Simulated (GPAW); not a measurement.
# Core-hole calculation of the V K edge in VN2 (I4/mcm), part 2 of 3

What does one-electron theory with a core hole give for the V K edge of VN2 (I4/mcm)?

GPAW 26.7.0; X-ray absorption from dipole matrix elements to empty bands, plane-wave PAW LDA.

So far. Step 2 (The field without a hole): The mesh shows no gap, so the system is treated as a metal and the core electron is put at the Fermi level (neutral cell). Step 3 (Spectrum without a core hole, V atom 1): Main maxima below 30 eV (height): 1.1 eV (0.29), 2.8 eV (0.33), 8.0 eV (0.23), 13.5 eV (2.33) and 20.7 eV (2.38). A K edge sees empty p states.

## 4. Supercell without a hole, the energy reference

Level of this step: plane-wave PAW DFT, LDA, self-consistent field (GPAW).

The photon energy needs a difference of total energies, so the cell and mesh of the coming hole run are first run without a hole.

Contents of scf.py:

```python
import numpy as np
from ase import Atoms
from ase.parallel import parprint, paropen
from gpaw import GPAW, PW, FermiDirac, Mixer, MixerDif, setup_paths
from gpaw.test import gen
setup_paths.insert(0, '.')
gen('V', name='nch1s', xcname='LDA', corehole=(1, 0, 0), write_xml=True)
from gpaw.mpi import world
world.barrier()

atoms = Atoms('V8N16',
    cell=[[4.3015, 4.3015, 0],
     [-4.3015, 4.3015, 0],
     [0, 4.3015, 4.9827]],
    scaled_positions=[[0.625, 0.625, 0.75],
     [0.125, 0.125, 0.75],
     [0.875, 0.375, 0.25],
     [0.375, 0.875, 0.25],
     [0.875, 0.875, 0.25],
     [0.375, 0.375, 0.25],
     [0.125, 0.625, 0.75],
     [0.625, 0.125, 0.75],
     [0.25, 0.1349, 0],
     [0.75, 0.6349, 0],
     [0.5, 0.8849, 0.5],
     [0, 0.3849, 0.5],
     [0.8849, 0, 0.5],
     [0.3849, 0.5, 0.5],
     [0.1349, 0.75, 0],
     [0.6349, 0.25, 0],
     [0, 0.6151, 0.5],
     [0.5, 0.1151, 0.5],
     [0.25, 0.3651, 0],
     [0.75, 0.8651, 0],
     [0.3651, 0.75, 0],
     [0.8651, 0.25, 0],
     [0.6151, 0.5, 0.5],
     [0.1151, 0, 0.5]],
    magmoms=[2.0, 2.0, 2.0, 2.0, -2.0, -2.0, -2.0, -2.0, 0.0, 0.0, 0.0, 0.0, 0.0, 0.0, 0.0, 0.0, 0.0, 0.0, 0.0, 0.0, 0.0, 0.0, 0.0, 0.0],
    pbc=True)
atoms.calc = calc = GPAW(legacy_gpaw=True, mode=PW(500), xc='LDA', setups={0: 'nch1s'},
    kpts={'size': (3, 3, 3), 'gamma': True}, occupations=FermiDirac(0.1),
    charge=0, mixer=MixerDif(0.05, 8, 50), maxiter=150,
    convergence={'density': 0.0001}, txt='scf.txt')
energy = atoms.get_potential_energy() + calc.get_reference_energy()
ef = calc.get_fermi_level()
out = dict(energy=energy, fermi=ef, forces=atoms.get_forces().tolist(), magmoms=atoms.get_magnetic_moments().tolist())
parprint(f'all-electron energy {energy:.4f} eV, Fermi level {ef:.4f} eV')
ev = np.array([[calc.get_eigenvalues(k, s) for k in range(len(calc.get_ibz_k_points()))] for s in range(calc.get_number_of_spins())])
out['homo'], out['lumo'], out['counts'] = ev[ev < ef].max(), ev[ev > ef].min(), sorted(set((ev < ef).sum((0, 2)).tolist()))
out['filled'] = (ev[:, 0] < ef).sum(1).tolist()
import json
with paropen('out.json', 'w') as f:
    json.dump(out, f)
```

Command:

```bash
OMP_NUM_THREADS=1 mpirun -n 4 gpaw python scf.py
```

Numbers of over 12 decimals in the logs are rounded to 6 here.

The program printed:

```text
Input parameters:
  convergence: {density: 0.0001}
  kpts: {gamma: True,
         size: (3, 3, 3)}
  maxiter: 150
  mixer: {backend: pulay,
          beta: 0.05,
          method: difference,
          nmaxold: 8,
          weight: 50}
  mode: {ecut: 500.0,
         name: pw}
  occupations: {fixmagmom: False,
                name: fermi-dirac,
                width: 0.1}
  setups: {0: nch1s}

Initialize ...

[...]
warnings.warn(
<dir> UserWarning: Using symmetrized grid: (35,35,35).

  warnings.warn('Using symmetrized grid: ({},{},{}).\n'.format(*N_c))
<dir> UserWarning: Using symmetrized grid: (35,35,35).

  warnings.warn('Using symmetrized grid: ({},{},{}).\n'.format(*N_c))
<dir> UserWarning: Using symmetrized grid: (35,35,35).

  warnings.warn('Using symmetrized grid: ({},{},{}).\n'.format(*N_c))
all-electron energy -229901.7052 eV, Fermi level 12.2409 eV
[key lines of the parts left out:]
Converged after 33 iterations.
Dipole moment: (0.000000, 0.000000, 0.000000) |e|*Ang
Free energy:   -227.078850
Fermi level: 12.24092
```

Wall time 2.5 min (4 MPI ranks of Arm Neoverse V2, shared host); peak memory 0.43 GiB.

Reference energy: -229901.705 eV with the cores included.

## 5. Spectrum with XCH, V atom 1

The holes are 6.1 Å apart. In GPAW the data set carries the hole's charge, so charge=0 means a charged cell and charge=-1 a neutral one. The excited electron is kept in the cell, where it fills the lowest empty states and screens the hole. After the field has converged, empty bands are computed with the density fixed and the dipole matrix elements are summed.

Contents of xas.py:

```python
import numpy as np
from ase import Atoms
from ase.parallel import parprint, paropen
from gpaw import GPAW, PW, FermiDirac, Mixer, MixerDif, setup_paths
from gpaw.test import gen
setup_paths.insert(0, '.')
gen('V', name='fch1s', xcname='LDA', corehole=(1, 0, 1), write_xml=True)
from gpaw.mpi import world
world.barrier()

atoms = Atoms('V8N16',
    cell=[[4.3015, 4.3015, 0],
     [-4.3015, 4.3015, 0],
     [0, 4.3015, 4.9827]],
    scaled_positions=[[0.625, 0.625, 0.75],
     [0.125, 0.125, 0.75],
     [0.875, 0.375, 0.25],
     [0.375, 0.875, 0.25],
     [0.875, 0.875, 0.25],
     [0.375, 0.375, 0.25],
     [0.125, 0.625, 0.75],
     [0.625, 0.125, 0.75],
     [0.25, 0.1349, 0],
     [0.75, 0.6349, 0],
     [0.5, 0.8849, 0.5],
     [0, 0.3849, 0.5],
     [0.8849, 0, 0.5],
     [0.3849, 0.5, 0.5],
     [0.1349, 0.75, 0],
     [0.6349, 0.25, 0],
     [0, 0.6151, 0.5],
     [0.5, 0.1151, 0.5],
     [0.25, 0.3651, 0],
     [0.75, 0.8651, 0],
     [0.3651, 0.75, 0],
     [0.8651, 0.25, 0],
     [0.6151, 0.5, 0.5],
     [0.1151, 0, 0.5]],
    magmoms=[2.0, 2.0, 2.0, 2.0, -2.0, -2.0, -2.0, -2.0, 0.0, 0.0, 0.0, 0.0, 0.0, 0.0, 0.0, 0.0, 0.0, 0.0, 0.0, 0.0, 0.0, 0.0, 0.0, 0.0],
    pbc=True)
atoms.calc = calc = GPAW(legacy_gpaw=True, mode=PW(500), xc='LDA', setups={0: 'fch1s'},
    kpts={'size': (3, 3, 3), 'gamma': True}, occupations=FermiDirac(0.1),
    charge=-1, mixer=MixerDif(0.05, 8, 50), maxiter=150,
    convergence={'density': 0.0001}, txt='scf.txt')
energy = atoms.get_potential_energy() + calc.get_reference_energy()
ef = calc.get_fermi_level()
out = dict(energy=energy, fermi=ef, forces=atoms.get_forces().tolist(), magmoms=atoms.get_magnetic_moments().tolist())
parprint(f'all-electron energy {energy:.4f} eV, Fermi level {ef:.4f} eV')
ev = np.array([[calc.get_eigenvalues(k, s) for k in range(len(calc.get_ibz_k_points()))] for s in range(calc.get_number_of_spins())])
out['homo'], out['lumo'], out['counts'] = ev[ev < ef].max(), ev[ev > ef].min(), sorted(set((ev < ef).sum((0, 2)).tolist()))
out['filled'] = (ev[:, 0] < ef).sum(1).tolist()

from ase.units import Ha
from gpaw.xas import dipole_matrix_elements
nb = int(calc.get_number_of_electrons() / 2) + 153
top, nb = nb, nb + 8 + nb // 12
nscf = calc.fixed_density(kpts={'size': (4, 4, 4), 'gamma': True}, nbands=nb,
    convergence={'bands': top, 'eigenstates': 1e-5}, maxiter=60, txt='nscf.txt')
cell = atoms.cell.array
ops = [cell.T @ U.T @ np.linalg.inv(cell.T) for U in nscf.wfs.kd.symmetry.op_scc]
E = np.arange(-6, 34, 0.1)
fwhm = np.interp(E, [4, 25], [1.01, 3.5])
Y, X, zero, highest = 0, 0, 1e9, 1e9
for spin in range(nscf.get_number_of_spins()):
    wfs = nscf.wfs
    A = dipole_matrix_elements(wfs.setups[0])
    eps = np.zeros((wfs.kd.nibzkpts, nb))
    d = np.zeros((3, A.shape[1], wfs.kd.nibzkpts, nb), complex)
    for kpt in wfs.kpt_u:
        if kpt.s == spin and 0 in kpt.P_ani:
            eps[kpt.k] = kpt.eps_n * Ha
            d[:, :, kpt.k] = (kpt.weight * wfs.nspins / 2) ** 0.5 * np.inner(A, kpt.P_ani[0])
    world.sum(eps)
    world.sum(d)
    T = np.einsum('amkn,bmkn->abkn', d, d.conj()).real
    T = sum(np.einsum('ai,ijkn,bj->abkn', R, T, R) for R in ops) / len(ops)
    empty = eps > ef
    zero, highest = min(zero, eps[empty].min()), min(highest, eps[:, top - 1].min())
    lines = [(eps, T, empty)] if spin == 0 else lines + [(eps, T, empty)]
for eps, T, empty in lines:
    f = np.einsum('aakn->akn', T).reshape(3, -1)
    x = eps.ravel() - zero
    w = np.interp(x, E, fwhm) / 2.35482
    g = np.exp(-0.5 * ((E[:, None] - x) / w) ** 2) / (w * (2 * np.pi) ** 0.5)
    Y = Y + (f * empty.ravel()) @ g.T
    X = X + (f * ~empty.ravel()) @ g.T
out.update(E=E.round(2).tolist(), xas=Y.tolist(), xes=X.tolist(), zero=zero, valid=highest - zero, nk=len(eps), nb=nb)
for i in range(0, len(E), 10):
    parprint(f'{E[i]:7.2f}', *(f'{v:10.3e}' for v in Y[:, i]))
import json
with paropen('out.json', 'w') as f:
    json.dump(out, f)
```

Command:

```bash
OMP_NUM_THREADS=1 mpirun -n 4 gpaw python xas.py
```

The program printed:

```text
Input parameters:
  charge: -1
  convergence: {density: 0.0001}
  kpts: {gamma: True,
         size: (3, 3, 3)}
  maxiter: 150
  mixer: {backend: pulay,
          beta: 0.05,
          method: difference,
          nmaxold: 8,
          weight: 50}
  mode: {ecut: 500.0,
         name: pw}
  occupations: {fixmagmom: False,
                name: fermi-dirac,
                width: 0.1}
  setups: {0: fch1s}

Initialize ...

[... PAW data sets ...]

Reference energy: -224191.462697  # eV

Spin-polarized calculation.
Initial magnetic moment: 0.000000

[... convergence settings ...]
Symmetries present (total): 4
  [... symmetry matrices ...]

27 k-points: 3 x 3 x 3 Monkhorst-Pack grid
6 k-points in the irreducible part of the Brillouin zone
       k-points in crystal coordinates                weights
   0:     0.00000000    0.00000000    0.00000000          1/27
   1:     0.00000000    0.00000000    0.33333333          2/27
   2:     0.33333333    0.00000000   -0.33333333          4/27
   3:     0.33333333    0.00000000    0.33333333          8/27
   4:     0.33333333    0.33333333    0.00000000          8/27
   5:     0.33333333    0.33333333    0.33333333          4/27

Wave functions: Plane wave expansion
  Cutoff energy: 500.000 eV
  Number of coefficients (min, max): 4643, 4694
  Pulay-stress correction: 0.000000 eV/Ang^3 (de/decut=0.000000)
  Using FFTW library
  Wavefunction extrapolation:
    Improved wavefunction reuse through dual PAW basis

Occupation numbers: Fermi-Dirac:
  width: 0.1000  # eV

Eigensolver
   Davidson(niter=2)

Densities:
  Coarse grid: 35*35*35 grid
  Fine grid: 70*70*70 grid
  Total Charge: 0.000000

Density mixing:
  Method: difference
  Backend: pulay
  Linear mixing parameter: 0.05
  old densities: 8
  Width of damping distribution: 1.1
  Damping of long wavelength oscillations: 50

[... Hamiltonian set-up ...]
Number of atoms: 24
Number of atomic orbitals: 168
Number of bands in calculation: 115
Number of valence electrons: 185
Bands to converge: occupied

... initialized

Initializing position-dependent things.

Density initialized from atomic densities
Creating initial wave functions:
  115 bands from LCAO basis set

                  V
            V         V
              N
               NV N       N
         N  V       N V
           N    N
                V N
            N         N
         N         N
             N N

Atomic positions and initial magnetic moments

Positions:
   0 V      0.000000    8.603000    3.737025    ( 0.0000,  0.0000,  2.0000)
   1 V      0.000000    4.301500    3.737025    ( 0.0000,  0.0000,  2.0000)
   2 V      2.150750    6.452250    1.245675    ( 0.0000,  0.0000,  2.0000)
   3 V     -2.150750    6.452250    1.245675    ( 0.0000,  0.0000,  2.0000)
   4 V     -0.000000    8.603000    1.245675    ( 0.0000,  0.0000, -2.0000)
   5 V     -0.000000    4.301500    1.245675    ( 0.0000,  0.0000, -2.0000)
   6 V     -2.150750    6.452250    3.737025    ( 0.0000,  0.0000, -2.0000)
[...]
21 N      2.645853    4.796603    0.000000    ( 0.0000,  0.0000,  0.0000)
  22 N      0.495103    6.947353    2.491350    ( 0.0000,  0.0000,  0.0000)
  23 N      0.495103    2.645853    2.491350    ( 0.0000,  0.0000,  0.0000)

Unit cell:
           periodic     x           y           z      points  spacing
  1. axis:    yes    4.301500    4.301500    0.000000    35     0.1484
  2. axis:    yes   -4.301500    4.301500    0.000000    35     0.1484
  3. axis:    yes    0.000000    4.301500    4.982700    35     0.1424

  Lengths:   6.083240   6.083240   6.582568
  Angles:   62.479114  62.479114  90.000000

Effective grid spacing dv^(1/3) = 0.1626

iter:   1  -298.507817                   -0.0023
iter:   2  -268.719883   -0.21  -1.03    +0.1082
iter:   3  -266.045969   -0.54  -1.15    +0.7079
iter:   4  -265.140093   -0.80  -1.24    +0.4346
[...]
Potential:      -49.622071
External:        +0.000000
XC:            -257.061764
Entropy (-ST):   -0.363918
Local:           -0.857482
SIC:             +0.000000
--------------------------
Free energy:   -263.090946
Extrapolated:  -262.908987

Spin contamination: 1.204287 electrons
Showing only first 2 kpts
                      Up                     Down
 Kpt  Band  Eigenvalues  Occupancy  Eigenvalues  Occupancy
  0    90     11.80601    0.96390     12.12644    0.52009
  0    91     12.02687    0.74576     12.13159    0.50722
  0    92     12.12299    0.52870     12.23097    0.27591
  0    93     12.17334    0.40405     12.25452    0.23140

  1    90     10.88104    1.00000     10.98598    0.99999
  1    91     11.58096    0.99607     12.00689    0.78175
  1    92     12.06937    0.65727     12.29395    0.16873
  1    93     12.17486    0.40040     12.30487    0.15396

Fermi level: 12.13448

No gap
No difference between direct/indirect transitions

Forces in eV/Ang:
  0 V     0.00000    0.00000    0.00000
  1 V     0.00000    0.00000    0.00000
  2 V    -0.00000    0.00000   -0.00000
  3 V     0.00000    0.00000   -0.00000
  4 V     0.00000    0.00000    0.17914
  5 V    -0.00000   -0.00000   -0.17915
  6 V     0.00000    0.00000    0.00000
[...]
21 N    -0.43330   -0.45543    0.02647
 22 N    -0.57960   -0.42637    0.08216
 23 N    -0.45545   -0.43326   -0.02647
Scalar-relativistic atomic LDA calculation for V (Vanadium, Z=23)
Core hole in 1s state (1s occupation: 1.0)
600 radial gridpoints.
|------------------------------------------------|
|------------------------------------------------|
[... the atom generator's iteration count ...]

Energy contributions:
-------------------------
Kinetic:     +750.608739
XC:           -36.844539
Potential:  -1459.196966
-------------------------
Total:       -745.432766

state      eigenvalue         ekin         rmax
-----------------------------------------------
1s^1.0 :  -206.473911   263.557363        0.043
2s^2.0 :   -24.503819    48.632019        0.249
2p^6.0 :   -21.271079    48.400814        0.199
3s^2.0 :    -3.276604    10.610277        0.785
3p^6.0 :    -2.317330     9.448682        0.792
3d^3.0 :    -0.719610     6.168524        0.788
4s^2.0 :    -0.480533     1.482120        2.397
4p^0.0 :    -0.308007     1.047701        2.838
-----------------------------------------------
(units: Bohr and Hartree)

Generating PAW setup
Kinetic energy of the core from tauc = 654.938161
Cutoffs:
rc(s)=2.370
rc(p)=2.420
rc(d)=2.210
rc(vbar)=2.310
rc(comp)=2.240
rc(nct)=2.420

Kinetic energy of the core states: 651.226283
Charge: 1.0
Core electrons: 9.0
Valence electrons: 13.0
Pseudo-core charge: 0.000000
Shape function alpha=1.993
Pseudo-electron charge 3.988758
state    eigenvalue         norm
--------------------------------
3s(2) :    -3.276604     0.174624
4s(2) :    -0.480533     1.042241
3p(6) :    -2.317330     0.114792
4p(0) :    -0.308007     0.997174
3d(3) :    -0.719610     0.288758
*d    :     0.280390
--------------------------------

Diagonalizing with gridspacing h=0.050

state   all-electron     PAW
-------------------------------
3s:      -3.276604    -3.276952
3p:      -2.317330    -2.318136
3d:      -0.719610    -0.720213
*f:                   -0.024991
-------------------------------
<dir> UserWarning: Initial realspace grid (32,32,35) inconsistent with symmetries.
  warnings.warn(
<dir> UserWarning: Using symmetrized grid: (35,35,35).

  warnings.warn('Using symmetrized grid: ({},{},{}).\n'.format(*N_c))
<dir> UserWarning: Initial realspace grid (32,32,35) inconsistent with symmetries.
  warnings.warn(
<dir> UserWarning: Initial realspace grid (32,32,35) inconsistent with symmetries.
  warnings.warn(
<dir> UserWarning: Initial realspace grid (32,32,35) inconsistent with symmetries.
  warnings.warn(
<dir> UserWarning: Using symmetrized grid: (35,35,35).

  warnings.warn('Using symmetrized grid: ({},{},{}).\n'.format(*N_c))
<dir> UserWarning: Using symmetrized grid: (35,35,35).

  warnings.warn('Using symmetrized grid: ({},{},{}).\n'.format(*N_c))
<dir> UserWarning: Using symmetrized grid: (35,35,35).

  warnings.warn('Using symmetrized grid: ({},{},{}).\n'.format(*N_c))
all-electron energy -224454.3717 eV, Fermi level 12.1345 eV
  -6.00  2.702e-52  2.702e-52  9.503e-52
  -5.00  3.436e-39  3.436e-39  1.111e-38
  -4.00  2.026e-28  2.026e-28  5.812e-28
  -3.00  5.634e-20  5.634e-20  1.381e-19
  -2.00  7.707e-14  7.707e-14  1.547e-13
  -1.00  5.988e-10  5.988e-10  9.590e-10
  -0.00  5.127e-08  5.127e-08  6.287e-08
[...]
31.00  7.757e-07  7.757e-07  6.726e-07
  32.00  7.571e-07  7.571e-07  6.123e-07
  33.00  7.137e-07  7.137e-07  5.427e-07
[key lines of the parts left out:]
Converged after 44 iterations.
Dipole moment: (0.000000, -0.127866, -0.119129) |e|*Ang
```

The job ended after 9.3 min (4 MPI ranks; peak memory 0.99 GiB; 37 min of CPU time).

(Continued in part 3 of 3.)

[Banner, clock and machine lines of the logs are left out without a mark of their own.]

[Logs are printed without paths, hosts, clocks, repeated set-up lines and the standing remarks that a program may print on its own settings, such as how far it seeks lower states.]

[Hosts, paths, dates, database ids (printed as entryN), source tags and the programs' standing remarks are cut or masked in the printed files.]

[Lists of maxima count a maximum above −3 eV only where it reaches 4 % of the highest in the window and stands out from its surroundings by 2 % of it (1.5 % where it reaches 55 %); shoulders and weaker maxima are passed over, and of the rest the first, up to two pre-edge ones and the few strongest are named.]
